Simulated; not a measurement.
# Metal on semiconductor: SiC/Zr, part 3 of 5

Wanted: barrier heights, local density of states and T(E) for SiC/Zr. The semiconductor is SiC zinc blende(111), undoped, with its far face capped by hydrogen, and the metal is Zr hcp(0001), in direct contact. After relaxation the nearest pair at the metal is Zr–Si at 3.08 Å, at a slant. The common net has a side of 3.097 Å, which strains the semiconductor by +0.0 % and the metal by -4.1 %, against typed lattice constants near PBE's. The first steps treat the bulk crystals alone.

PBE DFT, plane waves, PAW files (the session's first sound run).

So far. Step 4 (Relaxing the interfaces): The largest force component on a free atom ends at 0.032 eV/Å. At one or more of this run's solves the program warned of density in the dipole ramp over its bound, where dipole, forces and levels can be off.

## 5. T(E) from the semiconductor into the metal, atomic planes in the barrier 6, gap between the electrodes 10.15 Å

This step: PBE DFT, plane waves, PAW files; ballistic transmission by layer matching between semi-infinite leads.

System of this step: SiC/Zr. The cell holds 33 atoms: 10 C, 10 Si, 12 Zr and 1 H. Cell: a = 3.097 Å, b = 3.097 Å, c = 70.653 Å, α = 90.0°, β = 90.0°, γ = 120.0°. Regions: left electrode, 14 atoms (7 C and 7 Si); barrier, 6 atoms (3 C and 3 Si); right electrode, 12 atoms (12 Zr). Vacuum lies along c.

The semiconductor is one lead and the metal the other. The lead's open channels mark its band edges against the Fermi level.

input.yaml

```yaml
crystal:
  lattice:
    - [3.097, 0.0, 0.0]
    - [-1.5485, 2.6820806755, 0.0]
    - [0.0, 0.0, 70.6529300386]
  atoms:
    - { symbol: C, position: [0.66666667, 0.33333333, 0.1146449269] }
    - { symbol: Si, position: [0.0, 0.0, 0.1235916094] }
    - { symbol: C, position: [0.0, 0.0, 0.1504349844] }
    - { symbol: Si, position: [0.33333333, 0.66666667, 0.159381667] }
    - { symbol: C, position: [0.33333333, 0.66666667, 0.186225042] }
    - { symbol: Si, position: [0.66666667, 0.33333333, 0.1951717245] }
    - { symbol: C, position: [0.66666667, 0.33333333, 0.2220150995] }
    - { symbol: Si, position: [0.0, 0.0, 0.2309617821] }
    - { symbol: C, position: [0.0, 0.0, 0.2578051571] }
    - { symbol: Si, position: [0.33333333, 0.66666667, 0.2667518396] }
    - { symbol: C, position: [0.33333333, 0.66666667, 0.2935952146] }
    - { symbol: Si, position: [0.66666667, 0.33333333, 0.3025418971] }
    - { symbol: C, position: [0.66666667, 0.33333333, 0.3293802574] }
    - { symbol: Si, position: [0.0, 0.0, 0.3383243323] }
    - { symbol: C, position: [0.0, 0.0, 0.3651930662] }
    - { symbol: Si, position: [0.33333333, 0.66666667, 0.3741317759] }
    - { symbol: C, position: [0.33333333, 0.66666667, 0.4009916205] }
    - { symbol: Si, position: [0.66666667, 0.33333333, 0.4099176879] }
    - { symbol: C, position: [0.66666667, 0.33333333, 0.4367738557] }
    - { symbol: Si, position: [0.0, 0.0, 0.4463850184] }
    - { symbol: Zr, position: [0.33333333, 0.66666667, 0.4819218735] }
    - { symbol: Zr, position: [0.66666667, 0.33333333, 0.5188416293] }
    - { symbol: Zr, position: [0.33333333, 0.66666667, 0.5571299826] }
    - { symbol: Zr, position: [0.66666667, 0.33333333, 0.5953293331] }
    - { symbol: Zr, position: [0.33333333, 0.66666667, 0.6335286836] }
    - { symbol: Zr, position: [0.66666667, 0.33333333, 0.6717280342] }
    - { symbol: Zr, position: [0.33333333, 0.66666667, 0.7099273847] }
    - { symbol: Zr, position: [0.66666667, 0.33333333, 0.7481267352] }
    - { symbol: Zr, position: [0.33333333, 0.66666667, 0.7863260857] }
    - { symbol: Zr, position: [0.66666667, 0.33333333, 0.8245254362] }
    - { symbol: Zr, position: [0.33333333, 0.66666667, 0.8627247867] }
    - { symbol: Zr, position: [0.66666667, 0.33333333, 0.9009241372] }
    - { symbol: H, position: [0.66666667, 0.33333333, 0.0990758628] }
kpoints:
  mp_grid: { grid: [12, 12, 1] }
scf:
  occupations: { method: fermi_dirac, width: 0.1 }
  max_iter: 150
hamiltonian:
  xc: pbe
efield:
  axis: 3
  dipole_correction: true
output:
  transmission:
    kmesh: [18, 18]
    e_range: [-2.5, 2.5]
    de: 0.05
    leads: [[5, 7], [26, 28]]
  dos: { projected: true, e_range: [-6, 5], de: 0.05 }
  write_potential: true
  write_density: true
  volumetric_format: npy
  elf: true
```

Command:

```bash
dft run input.yaml --threads 8 --pin off --max-ram 16384MiB --backend cpu --events-out ev --progress --plain --runs-dir out
```

Numbers of over 12 decimals in the logs are rounded to 6 here.

The log of the run:

```text
[...]
Crystal: 33 atoms, lattice volume = 586.872 Å³
Basis set: ecut = 420 eV, 11421 PW (Γ)
Bands: 146, of which v1, the nominal top of the filled ones, is band 113 counted from 1 (112 counted from 0)
Symmetry: 6 space group operations
[...]
k-points: 19 of 144 (time reversal used)
[...]
SCF iter   1: F=—  HF=-59092.126497 eV  |F-HF|=—  |Δ(HF+E_count)|=         —  Δρ=6.03e-3  dr2=3.90e1  ethr=1.77e-3  p=-0.062 e·Å  D=-1.91e-2 V/Å  ΔV_dip=1.35 eV  dr2_dipole=1.21e1  V_vac-E_F(+/−)=4.28/3.03 eV  ⟨swp⟩=10.3  Hψ=14923  notcnv=0  defer=15
[...]
SCF iter  19: F=-59091.969237 eV  HF=-59091.969237 eV  |F-HF|=4.20e-8  |Δ(HF+E_count)|=   4.53e-9  Δρ=1.53e-6  dr2=7.42e-8  ethr=4.44e-11  p=-0.043 e·Å  D=-1.34e-2 V/Å  ΔV_dip=0.95 eV  dr2_dipole=4.83e-9  V_vac-E_F(+/−)=4.11/3.27 eV  ⟨swp⟩=16.7  Hψ=8781  notcnv=0
[...]
SCF 1 converged in 19 iterations: F = -59091.969237 eV  dr2 = 7.42e-8
[...]
transmission: 223 of 2220 steps passed
transmission: 445 of 2220 steps passed
[...]
transmission: 2220 of 2220 steps passed
WARN: The output density's exchange-correlation potential varies sharply where the density is thin. Do not read a vacuum level from v_tot or v_xc, or from such a field of the output density. On a cell that repeats whose density bears no net charge and no dipole along the vacuum's axis use v_es (v_loc + v_h of the components); under efield.dipole_correction with no amplitude use v_es + v_field, which holds any externa [...]
SCF converged after 19 iterations
Free energy (F): -59091.969237 eV
[...]
Internal energy: -59091.470050 eV  (E = F + TS)
E sigma→0 (E₀):  -59091.719643 eV
Entropy (-TS):   -0.499188 eV (-15.127 meV/atom)
Fermi energy:    9.700000 eV
Dipole field:    D = -0.013443 V/Å  (p = -0.043600 e·Å, saw-weighted, corrected)
Work function:   Φ+ = 4.1105 eV (in doubt: plateau slope 7.0e-1 eV/Å)   Φ− = 3.2709 eV
[...]
--- Band table (eV; the first three rows and the last of 19) ---
  k-point 0: bands = [... 109 lower, 9.9949, 10.0457, 10.2277, 10.3590, 10.7311, 10.7311, 10.7434, 10.7434, ... 29 higher]
  k-point 1: bands = [... 109 lower, 9.9359, 9.9699, 9.9938, 10.0714, 10.4777, 10.5033, 10.5290, 10.5757, ... 29 higher]
  k-point 2: bands = [... 109 lower, 9.6585, 9.7014, 9.7615, 9.8098, 9.9593, 10.0241, 10.1480, 10.2064, ... 29 higher]
  k-point 18: bands = [... 109 lower, 8.8484, 8.8990, 9.1187, 9.8028, 9.8090, 9.8175, 9.8191, 9.8304, ... 29 higher]
--- Transmission ---
  basis      : 73 plane waves across, 60 finite elements along
  points     : 37, standing for a mesh of 18 x 18
  energies   : 101 from -2.500000 to 2.500000 eV about the Fermi level, 0.050000 eV apart; the leads are filled to 0.000000 eV, and channels, transmission and decay are at 0.000000 eV
  crystal 0  : C1Si1, at the sites [5, 7], period 2.5287 Å, over 24.02 Å; its Hamiltonian steps by up to 3.6 meV
    offset         : up to 0.0000 Å between an atom of the period and one for which it stands
    channels       : 0.000000e0 a spin
    conductance    : none, the energies end too early or step too widely for 300 K: set another output.transmission.e_range or a lower de, or, where they end at an eighth of basis.ecutwfc, a higher one
    slowest decay  : 0.1663 /Å at (0.5000, 0.0000)
  crystal 1  : Zr2, at the sites [26, 28], period 5.3978 Å, over 29.69 Å; its Hamiltonian steps by up to 16.7 meV
[...]
channels       : 6.820988e-1 a spin
[...]
slowest decay  : 0.0019 /Å at (0.1111, 0.1111)
  junction   : crystal 0 to crystal 1, 19.48 to 48.11 Å
    transmission   : 0.000000e0 a spin
[...]
```

It took 3.9 min on 8 threads of Intel Xeon at 2.10GHz (Emerald Rapids), shared host; peak memory 4.2 GiB; 18 min of CPU time.

This step gave:

```
free energy                                         : -59091.9692 eV
Fermi energy                                        : 9.700 eV
level to which the leads are filled                 : 0 eV from the Fermi level
transmission at the Fermi level (a spin, zone mean) : 0
channels of the lower lead                          : 0
channels of the upper lead                          : 0.6821
potential step in the lower lead                    : 3.6 meV
potential step in the upper lead                    : 16.7 meV
```

One spin. Transmission, zone mean against energy, zero at the Fermi level:

| energy (eV) | transmission, zone mean |
| --- | --- |
| -2.50 | 0.509 |
| -2.35 | 0.445 |
| -2.25 | 0.427 |
| -2.20 | 0.448 |
| -2.10 | 0.375 |
| -1.95 | 0.285 |
| -1.80 | 0.125 |
| -1.70 | 0.0879 |
| -1.55 | 0.0121 |
| -1.40 | 0.0148 |
| -1.30 | 0 |
| -1.15 | 0 |
| -1.00 | 0 |
| -0.90 | 0 |
| -0.75 | 0 |
| -0.60 | 0 |
| -0.45 | 0 |
| -0.35 | 0 |
| -0.20 | 0 |
| -0.05 | 0 |
| 0.00 | 0 |
| 0.05 | 0 |
| 0.20 | 0 |
| 0.35 | 0 |
| 0.45 | 0.00721 |
| 0.60 | 0.0257 |
| 0.70 | 0.0592 |
| 0.75 | 0.0437 |
| 0.90 | 0.0299 |
| 1.00 | 0.0479 |
| 1.15 | 0.0947 |
| 1.30 | 0.143 |
| 1.40 | 0.145 |
| 1.55 | 0.153 |
| 1.70 | 0.127 |
| 1.80 | 0.127 |
| 1.95 | 0.128 |
| 2.10 | 0.102 |
| 2.25 | 0.0959 |
| 2.35 | 0.0836 |
| 2.50 | 0.0968 |

One spin. Open channels, zone mean against energy, zero at the Fermi level:

| energy (eV) | lower lead | upper lead |
| --- | --- | --- |
| -2.50 | 1.52 | 1.01 |
| -2.35 | 1.41 | 0.833 |
| -2.25 | 1.35 | 0.769 |
| -2.10 | 1.21 | 0.880 |
| -1.95 | 0.972 | 0.830 |
| -1.80 | 0.75 | 0.590 |
| -1.70 | 0.676 | 0.664 |
| -1.55 | 0.528 | 0.590 |
| -1.40 | 0.435 | 0.645 |
| -1.30 | 0.306 | 0.75 |
| -1.15 | 0.157 | 0.954 |
| -1.00 | 0.0648 | 0.917 |
| -0.90 | 0 | 1.18 |
| -0.75 | 0 | 1.21 |
| -0.60 | 0 | 1.32 |
| -0.45 | 0 | 1.01 |
| -0.35 | 0 | 0.954 |
| -0.20 | 0 | 0.682 |
| -0.05 | 0 | 0.608 |
| 0.00 | 0 | 0.682 |
| 0.05 | 0 | 1.16 |
| 0.20 | 0 | 1.13 |
| 0.35 | 0 | 1.24 |
| 0.45 | 0.00926 | 1.22 |
| 0.60 | 0.0278 | 1.16 |
| 0.75 | 0.0648 | 1.19 |
| 0.90 | 0.120 | 0.898 |
| 1.00 | 0.120 | 0.880 |
| 1.15 | 0.176 | 0.849 |
| 1.30 | 0.176 | 0.849 |
| 1.40 | 0.213 | 1.02 |
| 1.55 | 0.306 | 1.02 |
| 1.70 | 0.306 | 1.09 |
| 1.80 | 0.343 | 1.13 |
| 1.95 | 0.361 | 1.25 |
| 2.10 | 0.472 | 1.27 |
| 2.25 | 0.528 | 1.15 |
| 2.35 | 0.528 | 1.13 |
| 2.50 | 0.602 | 1.18 |

Projected DOS an atom over height of the atomic layer and energy from the Fermi level. Layers: H C Si C Si C Si C Si C Si C Si C Si C Si C Si C Si Zr Zr Zr Zr Zr Zr Zr Zr Zr Zr Zr Zr; projections on atoms miss part of the total, and the computed bands can run out at the top of the range; a column is the mean of 3 neighbouring layers, the last of those left over.

Ten even steps from '0' (0.00 states/eV) to '9' (1.70 states/eV), each cell a mean:
```
00000004445
00000004545
00000006667
00000007776
00000007776
00000009999
00000009999
00000004447
00000018877
00000007778
01010116776
12121215666
13232327777
23232326666
13232324443
23232321221
13333421111
13232320000
12222220000
12121220000
21121220000
21121210000
```
Columns: height of the atomic layer (Å) from 7.94 to 61.0 (not evenly spaced); rows upwards: energy from the Fermi level (eV) from -6 to 2.9.

Electrostatic potential energy in the ca plane at fractional y = 0.333, with atoms of C and Si and Zr and H within 0.2 Å of it. With pseudopotentials it is smooth inside the atoms' cores, unlike the true potential.

Ten even steps from '0' (-44 eV) to '9' (13 eV), each cell a mean:
```
99999999999999999999987889999998999975568987
99999999999999999986741379999999999840026731
99999999999999999961410169999999999730005610
99999999999999999987751489999999999851027841
99999999999999999999998889999988999986578988
99999999999999999999998878999887899998899998
99999999999999999999998777899877899999999998
99999999999999999999998888999888899998889998
```
Columns run along c (16.0 Å, from fractional 0.00 to 0.23 of the cell; values clipped at the 3rd and 97th percentile), rows up along a (3.1 Å). Atoms in or near the plane, at fractional coordinates: C at (0.11, 0.67), Si at (0.20, 0.67), C at (0.22, 0.67), H at (0.10, 0.67).

Valence density in the ca plane at fractional y = 0.333, with atoms of C and Si and Zr and H within 0.2 Å of it. It is the smooth field of the valence electrons, not physical close to the nuclei.

Ten steps, logarithmic in the rise over the least value, from '0' (0.1 e/Å³) to '9' (3.9 e/Å³), each cell a mean:
```
22344322345544456664322234433346886432334432
10122111244335677875311223333368999633333333
00011101233125678875311223333469999743333333
11122211244435567775311233333358998633333333
22344322345544456664322234433346776432344432
34565433455542234444333356643333443323456543
34566543455532123444333356653333333223466643
34555433345543234554332345543333444322355543
```
Columns run along c (16.0 Å, from fractional 0.35 to 0.58 of the cell), rows up along a (3.1 Å). Atoms in or near the plane, at fractional coordinates: Si at (0.41, 0.67), C at (0.44, 0.67), Zr at (0.52, 0.67).

ELF in the ca plane at fractional y = 0.333, with atoms of C and Si and Zr and H within 0.2 Å of it. It is the smooth field of the valence electrons, not physical close to the nuclei.

Ten even steps from '0' (0.00 × 1e-1) to '9' (9.95 × 1e-1), each cell a mean:
```
00000000000000013677668874112454212477535677
00000000000000037999964674000111001332138864
00000000000000148999950363000000001221348850
00000000000000037999865774100111001343237865
00000000000000002566568874113554212577534567
00000000000000000001136653346887423567631245
00000000000000000000023432357898434566520023
00000000000000000011246763246787423577631246
```
Columns run along c (16.0 Å, from fractional 0.00 to 0.23 of the cell), rows up along a (3.1 Å). Atoms in or near the plane, at fractional coordinates: C at (0.11, 0.67), Si at (0.20, 0.67), C at (0.22, 0.67), H at (0.10, 0.67).

The semiconductor's channels close between -1.00 and +0.45 eV. In the worse lead the potential repeats within 17 meV, which the program lets pass. At one or more of this run's solves the program warned of density in the dipole ramp over its bound, where dipole, forces and levels can be off.

(Continued in part 4 of 5.)

[Logs are printed without paths, hosts, clocks, repeated set-up lines and the standing remarks that a program may print on its own settings, such as how far it seeks lower states.]

[Hosts, paths, dates, database ids (printed as entryN), source tags and the programs' standing remarks are cut or masked in the printed files.]
